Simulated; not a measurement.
# From PBE to G0W0: AlAs (honeycomb monolayer)

How far does one-shot GW move the PBE gap of AlAs (honeycomb monolayer)?

Main program and level: unnamed code; PBE, then G0W0 on it, plane waves, PAW.

Most raw output is cut from this account.

In doubt: masses and optical values from hybrid runs of this build are listed as unsure (in some of the runs), which bears on the screening that GW takes from such a start.

**1. The starting structure**

The cell holds 2 atoms: 1 Al and 1 As. Cell: a = 4.057 Å, b = 4.057 Å, c = 24.100 Å, α = 90.0°, β = 90.0°, γ = 120.0°. Vacuum lies along c.

The structure was relaxed with PBE. The runs that relaxed it are not among those shown. The Coulomb interaction is cut off across the vacuum.

**2. Bands along the symmetry lines**

Levels along a band path and on the mesh show where this functional puts the band edges.

This step: DFT, PBE, plane waves, PAW; PAW set soft_1.

Contents of input.yaml:

```yaml
crystal:
  lattice:
    - [4.0571401681, 0.0, 0.0]
    - [-2.0285700841, 3.5135864523, 0.0]
    - [0.0, 0.0, 24.1]
  atoms:
    - { symbol: Al, position: [0.3333333333, 0.6666666667, 0.4909460612] }
    - { symbol: As, position: [0.6666666667, 0.3333333333, 0.5090539388] }
  periodic: [true, true, false]
kpoints:
  mp_grid: { grid: [6, 6, 1] }
  band_path:
    path:
      - [0, 0, 0]
      - [0.5, 0, 0]
      - [0.3333333333333, 0.3333333333333, 0]
      - [0, 0, 0]
    npoints: 10
hamiltonian:
  xc: pbe
  pseudopotentials: { kind: paw, paw: { folder: soft_1 } }
scf:
  occupations: { method: fermi_dirac, width: 0.02 }
  n_extra_bands: 4
output:
  eigenvalues: true
  write_density: true
  write_potential: true
  elf: true
  volumetric_format: npy
```

Run with:

```
$ dft run input.yaml --threads 8 --pin off --max-ram 17510MiB --backend cpu --events-out ev --progress --plain --runs-dir out
```

Run time: 1.7 s. Hardware: 8 threads of Arm Neoverse V1, shared host; peak memory 0.58 GiB.

This step gave:

| Property | Result |
| --- | --- |
| filled bands | 9 |
| gap | 1.698 eV |
| valence top at | K |
| conduction bottom at | Γ |
| least direct gap | 2.160 eV |
| cell height | 24.1 Å |
| thickness between outer atoms | 0.4364 Å |
| ionisation potential (top face) | 5.581 eV |
| electron affinity (top face) | 3.883 eV |

Over mesh and path the gap is 1.698 eV, from k = (0.333, 0.333, 0.000) to k = Γ. The least direct gap found is 2.160 eV, at k = (0.333, 0.333, 0.000). The program's warnings for this run: xc potential rough in thin density.

Electronic bands along the path, in eV, zero at the top of the highest nominally filled band:

```tsv
point	band 6	band 7	band 8	band 9	band 10	band 11	band 12	band 13
Γ	-10.86	-2.03	-0.58	-0.58	1.70	3.73	4.72	4.72
halfway	-10.40	-3.38	-1.33	-1.20	2.70	3.68	5.17	5.64
M	-9.77	-5.11	-1.66	-0.36	2.03	2.51	6.32	6.88
halfway	-9.69	-5.01	-2.54	-0.20	2.20	3.86	5.84	6.82
K	-9.59	-4.93	-3.21	0.00	2.16	5.03	6.26	6.94
halfway	-10.27	-3.68	-1.73	-1.14	3.20	4.39	4.54	5.42
Γ	-10.86	-2.03	-0.58	-0.58	1.70	3.73	4.72	4.72
```

Electrostatic potential energy in the ca plane at fractional y = 0.333, with atoms of As within 0.2 Å of it. With pseudopotentials it is smooth inside the atoms' cores, unlike the true potential.

Ten even steps from '0' (-15 eV) to '9' (0 eV), each cell a mean:
```
99999999999999999998752247999999999999999999
99999999999999999998500003899999999999999999
99999999999999999997208820699999999999999999
99999999999999999997129950699999999999999999
99999999999999999997206711799999999999999999
99999999999999999998510004899999999999999999
99999999999999999998753357999999999999999999
99999999999999999987665678999999999999999999
99999999999999999887655678999999999999999999
99999999999999999887655678999999999999999999
99999999999999999988765678999999999999999999
```
Columns run along c (16.0 Å, from fractional 0.17 to 0.83 of the cell; values clipped at the 3rd and 97th percentile), rows up along a (4.1 Å). Atoms in or near the plane, at fractional coordinates: As at (0.51, 0.67).

Valence density in the ca plane at fractional y = 0.333, with atoms of As within 0.2 Å of it. It is the smooth field of the valence electrons, not physical close to the nuclei.

Ten steps, logarithmic in the rise over the least value, from '0' (0 e/Å³) to '9' (31 e/Å³), each cell a mean:
```
00000000000000000000111110000000000000000000
00000000000000000000123321000000000000000000
00000000000000000000138852100000000000000000
00000000000000000001249962100000000000000000
00000000000000000000137752100000000000000000
00000000000000000000123321000000000000000000
00000000000000000000111110000000000000000000
00000000000000000000011100000000000000000000
00000000000000000000000000000000000000000000
00000000000000000000000000000000000000000000
00000000000000000000011100000000000000000000
```
Columns run along c (16.0 Å, from fractional 0.17 to 0.83 of the cell), rows up along a (4.1 Å). Atoms in or near the plane, at fractional coordinates: As at (0.51, 0.67).

**3. G0W0 on the 6×6×1 mesh**

G0W0 replaces the xc potential by a self-energy built once from the orbitals of the start. Levels are corrected in the window of bands that the input names, at points of the mesh.

This step: G0W0 on PBE, plane waves, PAW; PAW set soft_1.

input.yaml, the sections that differ from step 2:

```yaml
kpoints:
  mp_grid: { grid: [6, 6, 1] }
scf:
  occupations: { method: fixed }
  convergence: { dr2_threshold: 1.0e-10 }
gw:
  n_empty_bands: 666
  ecut_chi: 90.0
  qp_bands: [v2, c2]
  qp_kpoints: band_edges
  screening: { model: contour_deformation }
# crystal, hamiltonian: as in step 2
# output: removed
```

Run time: 4.6 min. Hardware: 8 threads; peak memory 12 GiB; 35 min of CPU time.

This step gave:

* bands summed: 675
* plane waves in the screening matrix: 679
* q-points in the mesh: 36
* G0W0 gap over the corrected points: 3.178 eV
* k of the valence top: 0.3333, 0.3333, 0
* k of the conduction bottom: 0, 0, 0
* starting gap on the mesh: 1.698 eV
* Z at the valence top: 0.7089
* Z at the conduction bottom: 0.7423
* least direct G0W0 gap over the corrected points: 3.409 eV

Over 6 of 7 irreducible mesh points the G0W0 gap is 3.178 eV, from k = (0.333, 0.333, 0.000) to k = Γ. The PBE gap of this run on the mesh is 1.698 eV. The two states that bound the G0W0 gap lie that far apart at the start, so the correction of the gap is 3.178 − 1.698 = +1.480 eV.

Labels follow the order of the start: v1 is the top filled band, c1 the lowest empty one; levels that stay degenerate share a row, the window can cut a multiplet, doubted levels are not marked in this list, bands outside the window were not corrected, and the list may be a part of the corrected levels. Levels before and after the correction, in eV, zero at the valence-band top of each column:

```tsv
	conduction bottom	valence top
Kohn-Sham	1.70	0.00
G0W0	3.18	0.00
```

```tsv
	level	occupation	energy (eV)
Kohn-Sham	Γ v2-v1	2	-0.584
Kohn-Sham	Γ c1	0	1.698
Kohn-Sham	Γ c2	0	3.732
Kohn-Sham	(0.333 0.333 0) v2	2	-3.205
Kohn-Sham	(0.333 0.333 0) v1	2	0.000
Kohn-Sham	(0.333 0.333 0) c1	0	2.160
Kohn-Sham	(0.333 0.333 0) c2	0	5.034
G0W0	Γ v2-v1	2	-0.582
G0W0	Γ c1	0	3.178
G0W0	Γ c2	0	4.906
G0W0	(0.333 0.333 0) v2	2	-3.188
G0W0	(0.333 0.333 0) v1	2	0.000
G0W0	(0.333 0.333 0) c1	0	3.409
G0W0	(0.333 0.333 0) c2	0	6.195
```

The parts of the quasiparticle energy for the two states that bound the G0W0 gap, in eV on the run's own scale (QP = start + Σx + Σc − Vxc, with Σc at the quasiparticle energy):

```tsv
edge	k	band	start	Σx	Σc	Vxc	Z	QP
valence top	(0.333, 0.333, 0.000)	9	−5.192	−13.844	1.099	−11.899	0.709	−6.038
conduction bottom	Γ	10	−3.493	−8.006	−3.196	−11.835	0.742	−2.860
```

**4. Spin-orbit coupling in PBE**

This run has two-component orbitals with spin-orbit coupling.

This step: DFT, PBE with spin-orbit coupling, plane waves, PAW; PAW set soft_1.

Contents of input.yaml:

```yaml
crystal:
  lattice:
    - [4.0571401681, 0.0, 0.0]
    - [-2.0285700841, 3.5135864523, 0.0]
    - [0.0, 0.0, 24.1]
  atoms:
    - { symbol: Al, position: [0.3333333333, 0.6666666667, 0.4909460612] }
    - { symbol: As, position: [0.6666666667, 0.3333333333, 0.5090539388] }
  periodic: [true, true, false]
kpoints:
  mp_grid: { grid: [6, 6, 1] }
  band_path:
    path:
      - [0, 0, 0]
      - [0.5, 0, 0]
      - [0.3333333333333, 0.3333333333333, 0]
      - [0, 0, 0]
    npoints: 10
hamiltonian:
  xc: pbe
  pseudopotentials: { kind: paw_fr, paw: { folder: soft_1 } }
scf:
  occupations: { method: fixed }
  n_extra_bands: 8
magnetization:
  noncollinear: true
  spin_orbit: true
output:
  eigenvalues: true
```

Elapsed: 8.8 s, on 8 threads; peak memory 1.3 GiB; 65 s of CPU time.

This step gave:

- filled bands: 18
- gap: 1.699 eV
- valence top at: K
- conduction bottom at: Γ
- least direct gap: 2.151 eV
- cell height: 24.1 Å
- thickness between outer atoms: 0.4364 Å
- ionisation potential (top face): 5.579 eV
- electron affinity (top face): 3.881 eV

Over mesh and path the gap is 1.699 eV, from k = (0.333, 0.333, 0.000) to k = Γ. The least direct gap found is 2.151 eV, at k = (0.333, 0.333, 0.000). PBE+SOC against PBE: 1.699 − 1.698 = +0.001 eV, with the same mesh, set of files (read in its fully relativistic form for the spin-orbit run) and cutoff, and both edges at the same k points.

**5. The runs together**

Each gap is the least one over the points named; times are wall times on shared hosts, not benchmarks. A G0W0 time includes the run's own self-consistent start. Rows marked * are further runs, not shown as steps, whose inputs differ from the G0W0 step on the same start in the columns given; solver thresholds can differ too.

```tsv
level	mesh	files, cutoff	bands summed, screening	points	gap (eV)	valence top	conduction bottom	least direct gap (eV)	time
PBE	6×6×1	soft_1 PAW, 420 eV	-	mesh and path	1.698	(0.333, 0.333, 0.000)	Γ	2.160	1.7 s
PBE+SOC	6×6×1	soft_1 PAW, 420 eV	-	mesh and path	1.699	(0.333, 0.333, 0.000)	Γ	2.151	8.8 s
G0W0@PBE*	6×6×1	soft_1 PAW, 420 eV	118, 27 eV	6 of 7 irreducible mesh points	3.071	(0.333, 0.333, 0.000)	Γ	3.226	11 s
G0W0@PBE*	6×6×1	soft_1 PAW, 420 eV	318, 54 eV	6 of 7 irreducible mesh points	3.143	(0.333, 0.333, 0.000)	Γ	3.309	55 s
G0W0@PBE	6×6×1	soft_1 PAW, 420 eV	675, 90 eV	6 of 7 irreducible mesh points	3.178	(0.333, 0.333, 0.000)	Γ	3.409	4.6 min
G0W0@PBE*	6×6×1	soft_1 PAW, 420 eV	1232, 135 eV	6 of 7 irreducible mesh points	3.180	(0.333, 0.333, 0.000)	Γ	3.467	23 min
G0W0@PBE*	3×3×1	soft_1 PAW, 420 eV	318, 54 eV	all 3 irreducible mesh points	2.815	(0.333, 0.333, 0.000)	Γ	2.950	18 s
```

**6. Summary of results**

| Quantity | Value |
| --- | --- |
| PBE gap over mesh and path | 1.698 eV, from k = (0.333, 0.333, 0.000) to k = Γ |
| G0W0@PBE gap over 6 of 7 irreducible mesh points | 3.178 eV, from k = (0.333, 0.333, 0.000) to k = Γ |
| PBE+SOC gap over mesh and path | 1.699 eV |
| estimated limit in bands and cutoff, on this mesh | 3.182 eV |
| GW settings | 6×6×1 mesh, 666 empty bands, screening to 90 eV, PAW set soft_1 files |
| known limits | finite bands, screening cutoff and k mesh; no spin-orbit coupling in G0W0; screening cutoff under 40 eV in some runs |

Over 6 of 7 irreducible mesh points the G0W0 gap is 3.178 eV, from k = (0.333, 0.333, 0.000) to k = Γ. The PBE gap of this run on the mesh is 1.698 eV. The two states that bound the G0W0 gap lie that far apart at the start, so the correction of the gap is 3.178 − 1.698 = +1.480 eV. The valence state moves by −6.038 − (−5.192) = −0.846 eV and the conduction state by −2.860 − (−3.493) = +0.633 eV, on the run's own scale; with 118 bands the edge states move by −0.409 and +0.964 eV, so the split between the edges depends on the bands and cutoff. Both edges that PBE shows over mesh and path lie at k points where levels were corrected. Levels at other points were not corrected, so a lower G0W0 gap elsewhere in the zone is not ruled out. From 118 bands and 27 eV to 1232 bands and 135 eV the gap moves by 3.180 − 3.071 = +0.109 eV (rung by rung 3.071, 3.143, 3.178, 3.180 eV); bands and screening cutoff rise together, so their parts are not told apart. A line in one over the bands through the two highest rungs gives 3.180 + (3.180 − 3.178) × 675 / (1232 − 675) = 3.182 eV, and through the pair below 3.178 + (3.178 − 3.143) × 318 / (675 − 318) = 3.209 eV. The two agree within 0.03 eV and the same two states bound the gap in each rung, so 3.182 eV is taken as an estimate of the limit on this mesh. With the 3×3×1 mesh in place of the 6×6×1 mesh and all else as in the G0W0@PBE row with 318 bands, the gap differs by 2.815 − 3.143 = −0.328 eV, and that of the start by 1.684 − 1.698 = −0.014 eV. G0W0 on other starts in this series, not shown as steps and not all at these settings: 3.700 eV on HSE06 (6×6×1, soft_1 PAW, 318 bands, 54 eV). PBE+SOC against PBE: 1.699 − 1.698 = +0.001 eV, with the same mesh, set of files (read in its fully relativistic form for the spin-orbit run) and cutoff, and both edges at the same k points. What spin-orbit coupling does to the G0W0 levels was not computed, so no sum with the G0W0 gap is formed. The G0W0 runs are scalar-relativistic. G0W0 is shown with one set of atomic data (soft_1 PAW), so the error from the files is not known here. A screening cutoff under 40 eV is crude: G0W0@PBE with 118 bands at 27 eV.

[Paths, hosts, dates, memory and timing lines, banners, echoed tables and standing remarks are left out of the program output.]

[Logs are printed without paths, hosts, clocks, repeated set-up lines and the standing remarks that a program may print on its own settings, such as how far it seeks lower states.]

[Runs of the session that timed out or met a known fault of the program may be left out.]

[Cells called generated may have been cut or substituted from an entry of the Crystallography Open Database or the Materials Project.]

[Hosts, paths, dates, database ids (printed as entryN), source tags and the programs' standing remarks are cut or masked in the printed files.]
